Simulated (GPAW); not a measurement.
# Cl-GaAs-Cl chair monolayer: simulated STM images, part 2 of 2

Aim: Tersoff-Hamann images of Cl-GaAs-Cl chair monolayer at several biases.

GPAW 26.7.0; GPAW, PAW setups; layer in a repeated cell with vacuum, relaxation of atoms and in-plane cell (the session's first sound run).

So far. Step 2 (Relaxation): The relaxation lowered the energy of the cell by 0.183 eV (energies extrapolated to zero smearing; the optimiser's log prints free energies). The largest force left on a free atom is 0.0037 eV/Å.

### 3. Plane waves, PBE

With the geometry fixed, the planar mean of the potential gives the vacuum level on each side.

This step: GPAW, PAW setups; slab in vacuum (GPAW 26.7.0).

The cell differs from the one that the last finished run ended in (c 19.253 → 19.104 Å).

Contents of run.py:

```python
import json
import numpy as np
from ase import Atoms
from ase.dft.stm import STM
from gpaw import GPAW, PW

slab = Atoms(
    ['Cl', 'As', 'Ga', 'Cl'],
    positions=[
        [2.10148, 1.21330, 7.00000],
        [2.10148, 1.21330, 9.19691],
        [0.00000, 2.42658, 9.91847],
        [0.00000, 2.42658, 12.10444]],
    cell=[[4.20297, -0.0, 0.0], [-2.10148, 3.63988, 0.0], [0.0, 0.0, 19.1044]],
    pbc=[True, True, False])

slab.calc = GPAW(mode=PW(400), xc='PBE', kpts={'size': (9, 9, 1), 'gamma': True},
                 occupations={'name': 'fermi-dirac', 'width': 0.05}, nbands='200%',
                 convergence={'density': 1e-05}, maxiter=200,
                 poissonsolver={'dipolelayer': 'xy'},
                 symmetry={'tolerance': 1e-3}, txt='slab.txt')
result = {}
energy = slab.get_potential_energy()
fermi = slab.calc.get_fermi_level()
v = slab.calc.get_electrostatic_potential().mean((0, 1)) - fermi
n = slab.calc.get_pseudo_density().mean((0, 1))
L = slab.cell[2, 2]
z = np.arange(len(v)) * L / len(v)
low, high = slab.positions[:, 2].min(), slab.positions[:, 2].max()
below, above = np.interp([low - 4.8, high + 4.8], z, v)
slopes = [np.interp(x, z, np.gradient(v, z)) for x in (low - 4.8, high + 4.8)]
eps = np.array([[slab.calc.get_eigenvalues(k, s) for k in range(len(slab.calc.get_ibz_k_points()))]
                for s in range(slab.calc.get_number_of_spins())]) - fermi
top, bottom = eps[eps < 0].max(), eps[eps > 0].min()
dipole = slab.get_dipole_moment()[2]
print(f'energy {energy:.4f} eV, Fermi level {fermi:.4f} eV, dipole {dipole:.5f} e A')
print(f'potential 4.8 A off the faces, from the Fermi level: lower {below:.4f} eV, upper {above:.4f} eV')
print(f'slope of the potential there: lower {slopes[0]:.5f}, upper {slopes[1]:.5f} eV/A')
print(f'nearest levels on the mesh: {top:.4f} and {bottom:.4f} eV')
print('magnetic moment', round(slab.get_magnetic_moment(), 3))
result.update(energy=energy, fermi=fermi, dipole=dipole, below=below, above=above, slopes=slopes, edges=[top, bottom],
              z=z.tolist(), v=v.tolist(), n=n.tolist(), positions=slab.positions.tolist(),
              forces=slab.get_forces(apply_constraint=False).tolist(), moments=slab.get_magnetic_moments().tolist())

# Images need the states of the whole zone, up to time reversal
slab.calc = slab.calc.fixed_density(symmetry={'point_group': False}, txt='states.txt', nbands='290%',
                                    convergence={'bands': 'CBM+1.3'})
stm = STM(slab)
result['stm'] = []
for bias in [-1.0, 1.0]:
    height = high + 3.5
    current = stm.get_averaged_current(bias, height)
    x, y, h = stm.scan(bias, current)
    i, f = divmod(height / L * stm.ldos.shape[2], 1)
    I = abs((1 - f) * stm.ldos[:, :, int(i)] + f * stm.ldos[:, :, int(i) + 1])
    print(f'bias {bias} V: mean current at 3.5 A {current:.4e}, corrugation {np.ptp(h):.4f} A')
    result['stm'].append(dict(bias=bias, current=current, h=(h - high).tolist(), I=I.tolist()))
json.dump(result, open('result.json', 'w'))
```

Run with:

```
$ OMP_NUM_THREADS=1 OPENBLAS_NUM_THREADS=1 python run.py
```

The log of the run:

```text
energy -13.5773 eV, Fermi level -3.1618 eV, dipole -0.08568 e A
potential 4.8 A off the faces, from the Fermi level: lower 5.7658 eV, upper 6.7778 eV
slope of the potential there: lower 0.00001, upper 0.00002 eV/A
nearest levels on the mesh: -0.3777 and 0.3277 eV
magnetic moment 0.0
bias -1.0 V: mean current at 3.5 A 7.3658e-08, corrugation 0.5364 A
bias 1.0 V: mean current at 3.5 A 5.3951e-08, corrugation 0.3489 A
```

Run time: 55 s. Hardware: 1 thread of Intel Xeon Platinum 8488C (Sapphire Rapids), shared host; peak memory 0.42 GiB.

This step gave:

| Property | Result |
| --- | --- |
| dipole along the normal | -0.08568 e·Å |
| levels nearest the Fermi level on the mesh | -0.3777, 0.3277 eV from the Fermi level |
| upper work function | 6.778 eV |
| lower work function | 5.766 eV |
| corrugation -1 | 0.5364 Å |
| corrugation 1 | 0.3489 Å |
| upper ionisation energy | 7.155 eV |

The electrostatic potential energy of an electron (without an applied field's), less the Fermi level, planar mean by z:

```
z (Å)  electrostatic potential energy of an electron (without an applied field's), less the Fermi level, planar mean (eV)
    0                                                                                                                6.27
    1                                                                                                                5.77
    2                                                                                                                5.77
    3                                                                                                                5.77
    4                                                                                                                5.77
    5                                                                                                                5.74
    6                                                                                                                4.93
    7                                                                                                               -7.33
    8                                                                                                                2.83
    9                                                                                                               -9.26
   10                                                                                                               -8.65
   11                                                                                                                3.11
   12                                                                                                               -5.93
   13                                                                                                                5.50
   14                                                                                                                6.74
   15                                                                                                                6.78
   16                                                                                                                6.78
   17                                                                                                                6.78
   18                                                                                                                6.78
```

The pseudo valence density, planar mean oscillates, so the rows of the table below give means over windows of 1 Å about each position, cut where the curve ends. Its maxima inside the range that stand out by 2 % of the span (Å: e/Å³): 6.8: 0.312, 7.2: 0.309, 8.9: 0.209, 9.6: 0.288, 10.4: 0.138, 11.9: 0.310, 12.3: 0.307. Its minima: 7.0: 0.294, 8.1: 0.111, 9.1: 0.196, 10.0: 0.115, 10.8: 0.0987, 12.1: 0.290.

Pseudo valence density, planar mean against z; means over each step:

```
z (Å)  pseudo valence density, planar mean (e/Å³)
    3                                      2.6e-6
    4                                      8.2e-5
    5                                     0.00281
    6                                      0.0865
    7                                       0.288
    8                                       0.150
    9                                       0.212
   10                                       0.165
   11                                       0.131
   12                                       0.287
   13                                       0.112
   14                                     0.00455
   15                                      1.3e-4
   16                                      3.8e-6
```

Tip height over the top atom over a1 and a2. Sample bias -1 V, constant current at the mean current 3.5 Å over the top atom.

Ten even steps from '0' (3.05 Å) to '9' (3.59 Å):
```
78999999999999999987
89999999888999999988
89999998778999999888
99999887678899999888
99998765567899998888
99998632368999998789
99987522578999887788
99876535678998876788
99877667789987655678
99888788899876545678
99998899998764224678
99999999987642124678
99999999876420024678
99999998865210125688
99999998754222245789
99999887655444556788
89988877766666677788
88888888877777888888
77888898888888898888
77889999999999999887
```
Columns: a1 from 0 to 0.95; rows upwards: a2 from 0 to 0.95.

Local density of states summed over the bias window over a1 and a2. Sample bias -1 V, constant height 3.5 Å over the top atom.

Values in units of 1e-7 arbitrary, 12 rows by 16 columns, each cell a mean:
```
0.7 0.8 0.9 1.0 1.0 0.9 0.9 0.9 0.9 0.9 1.0 1.0 1.0 0.9 0.8 0.7
0.8 0.9 1.0 1.0 0.9 0.8 0.7 0.7 0.8 0.9 1.0 1.0 1.0 0.9 0.8 0.7
0.9 1.0 1.0 0.9 0.7 0.6 0.5 0.5 0.7 0.9 1.0 1.0 0.9 0.8 0.7 0.8
0.9 0.9 0.8 0.7 0.5 0.3 0.3 0.5 0.7 0.9 0.9 0.9 0.8 0.7 0.7 0.8
0.9 0.9 0.7 0.6 0.4 0.4 0.5 0.6 0.8 0.9 0.8 0.7 0.6 0.6 0.7 0.8
0.9 0.9 0.7 0.7 0.6 0.7 0.7 0.8 0.9 0.8 0.6 0.5 0.4 0.5 0.6 0.8
0.9 0.9 0.9 0.9 0.9 0.9 0.9 0.9 0.7 0.5 0.4 0.3 0.3 0.4 0.6 0.8
0.9 1.0 1.0 1.0 1.0 0.9 0.8 0.7 0.5 0.3 0.2 0.2 0.3 0.4 0.6 0.8
0.9 1.0 1.0 1.0 0.9 0.8 0.7 0.6 0.4 0.3 0.2 0.2 0.4 0.5 0.7 0.8
0.8 0.9 0.9 0.8 0.8 0.7 0.6 0.5 0.5 0.4 0.4 0.5 0.5 0.6 0.7 0.8
0.8 0.8 0.8 0.7 0.8 0.7 0.7 0.7 0.7 0.6 0.7 0.7 0.7 0.7 0.7 0.7
0.7 0.7 0.8 0.8 0.9 0.9 0.8 0.8 0.8 0.8 0.8 0.9 0.9 0.8 0.8 0.7
```
Columns: a1 from 0 to 0.95; rows upwards: a2 from 0 to 0.95.

Tip height over the top atom over a1 and a2. Sample bias 1 V, constant current at the mean current 3.5 Å over the top atom.

Values in Å, 12 rows by 16 columns, each cell a mean:
```
3.36 3.40 3.44 3.47 3.51 3.54 3.56 3.57 3.57 3.55 3.53 3.50 3.46 3.43 3.38 3.35
3.40 3.45 3.49 3.53 3.57 3.59 3.61 3.62 3.60 3.58 3.55 3.51 3.46 3.42 3.38 3.37
3.44 3.49 3.54 3.59 3.62 3.64 3.65 3.64 3.62 3.59 3.55 3.50 3.44 3.40 3.38 3.40
3.50 3.54 3.58 3.62 3.66 3.68 3.67 3.65 3.61 3.57 3.53 3.49 3.43 3.39 3.40 3.45
3.52 3.57 3.60 3.64 3.66 3.66 3.65 3.62 3.58 3.54 3.49 3.44 3.39 3.38 3.41 3.47
3.54 3.57 3.60 3.62 3.64 3.63 3.61 3.58 3.54 3.49 3.43 3.39 3.37 3.38 3.42 3.48
3.53 3.55 3.58 3.59 3.59 3.57 3.55 3.51 3.47 3.43 3.39 3.36 3.37 3.40 3.44 3.48
3.51 3.52 3.54 3.54 3.53 3.52 3.49 3.44 3.40 3.38 3.35 3.34 3.37 3.39 3.42 3.47
3.47 3.48 3.49 3.48 3.47 3.46 3.42 3.39 3.37 3.36 3.35 3.35 3.37 3.38 3.41 3.45
3.41 3.43 3.42 3.40 3.40 3.39 3.38 3.38 3.39 3.40 3.40 3.38 3.38 3.38 3.39 3.40
3.37 3.37 3.38 3.38 3.39 3.42 3.43 3.43 3.45 3.46 3.44 3.43 3.42 3.39 3.38 3.37
3.34 3.35 3.38 3.40 3.44 3.48 3.50 3.50 3.52 3.51 3.50 3.49 3.44 3.40 3.38 3.35
```
Columns: a1 from 0 to 0.95; rows upwards: a2 from 0 to 0.95.

Local density of states summed over the bias window over a1 and a2. Sample bias 1 V, constant height 3.5 Å over the top atom.

Ten even steps from '_' (3.90 × 1e-8 arbitrary) to '@' (8.91 × 1e-8 arbitrary):
```
______....::--============--::....______
____..::::--==++******++==--::::..______
__..::--==++**########**++==--::..______
....::==++**##%%%%%%##**++==::....______
..::--++**%%@@@@@@@@%%**++--::....____..
::--==**##@@@@@@@@@@##**==--::..______..
--==++##%%@@@@@@@@%%##++==--::..____..::
--==**##%%@@@@@@%%##**==--::..______..::
--==**##%%@@@@%%##**==--::..________..::
--==**####%%####**==--::..__________..::
--==++********++==--::::..________..::::
--====++++++====--::....__________....::
------====------::..________________..::
::::::--::::::::..__________________..::
....::::........____________________....
............__________________________..
______________________....______________
______________........::........________
__________....::::::::::::::::....______
________....::--------------::....______
```
Columns: a1 from 0 to 0.95; rows upwards: a2 from 0 to 0.95.

The layer is gapped, so the Fermi level lies somewhere inside the gap, set by smearing and numerics, and these work functions are no property of the material; the band edges below the vacuum level are. The potential is flat to 2.0e-5 eV/Å where it is read, so the vacuum is wide enough.

### 4. A changed run

One more run, with changed settings.

Edit run.py of step 3 so:

```diff
@@ -3,3 +3,2 @@
 from ase import Atoms
-from ase.dft.stm import STM
 from gpaw import GPAW, PW
@@ -18,3 +17,3 @@
                  occupations={'name': 'fermi-dirac', 'width': 0.05}, nbands='200%',
-                 convergence={'density': 1e-05}, maxiter=200,
+                 convergence={'density': 1e-05}, maxiter=3,
                  poissonsolver={'dipolelayer': 'xy'},
@@ -43,16 +42,2 @@
               forces=slab.get_forces(apply_constraint=False).tolist(), moments=slab.get_magnetic_moments().tolist())
-
-# Images need the states of the whole zone, up to time reversal
-slab.calc = slab.calc.fixed_density(symmetry={'point_group': False}, txt='states.txt', nbands='290%',
-                                    convergence={'bands': 'CBM+1.3'})
-stm = STM(slab)
-result['stm'] = []
-for bias in [-1.0, 1.0]:
-    height = high + 3.5
-    current = stm.get_averaged_current(bias, height)
-    x, y, h = stm.scan(bias, current)
-    i, f = divmod(height / L * stm.ldos.shape[2], 1)
-    I = abs((1 - f) * stm.ldos[:, :, int(i)] + f * stm.ldos[:, :, int(i) + 1])
-    print(f'bias {bias} V: mean current at 3.5 A {current:.4e}, corrugation {np.ptp(h):.4f} A')
-    result['stm'].append(dict(bias=bias, current=current, h=(h - high).tolist(), I=I.tolist()))
 json.dump(result, open('result.json', 'w'))
```

The log of the run:

```text
gpaw.KohnShamConvergenceError
```

Run time: 6.6 s. Hardware: 1 thread; peak memory 0.22 GiB.

The run stopped without converging, so none of its numbers is a property of the system.

The fault put into the input: too few SCF iterations (maxiter = 3).

### 5. Summary of results

```yaml
work_function_upper_and_lower_face_fermi_level_placed_in_the_gap_by_the_smearing: 6.778 and 5.766 eV
ionisation_energy_from_the_upper_face_highest_filled_level_on_the_mesh: 7.16 eV
electron_affinity_from_the_upper_face_lowest_empty_kohn_sham_level_on_the_mesh: 6.45 eV
dipole_along_the_normal: -0.0857 e Å
corrugation_at_minus_1_v: 0.536 Å as printed, 0.45 Å or less without short-wave noise
corrugation_at_1_v: 0.349 Å
```

**Reading.** At -1 V GPAW's map carries short-wave noise, which can't be real at this height: without waves under 1.5 Å it spans 0.45 Å against 0.54 Å printed. The reading below uses the filtered value, which may still be too high. The corrugation at constant current is largest at -1 V, where the tip height varies by 0.45 Å over the cell. Negative sample bias images filled states, positive bias empty ones. The two faces differ by 1.0 eV, the step that the slab's dipole makes (e p/(ε0 A) gives 1.0 eV), so the dipole layer is needed. The levels nearest the Fermi level on the mesh lie 0.705 eV apart, so the slab is gapped there: the smearing puts the Fermi level inside the gap, and from either face the ionisation energy is the work function plus 0.38 eV. Both are Kohn-Sham levels on the mesh, and semilocal gaps are too small, so the affinity tends to come out too large and the ionisation energy too small. The images are of Tersoff-Hamann type: an s-wave tip, no tip-sample forces, heights closer than in a microscope. The starting lattice was a guess from atomic radii; the relaxation moved it by 6 %. The relaxation of atoms and cell ran in a fully periodic cell without the dipole layer, so the atoms of this polar layer felt a small spurious field. Biases count from a Fermi level whose place in the gap is arbitrary, so only their reach past the band edges has a meaning. The layer's cell and atoms come from the relaxation; spin-orbit coupling and temperature are left out.

[Logs are printed without paths, hosts, clocks, repeated set-up lines and the standing remarks that a program may print on its own settings, such as how far it seeks lower states.]

[Hosts, paths, dates, database ids (printed as entryN), source tags and the programs' standing remarks are cut or masked in the printed files.]
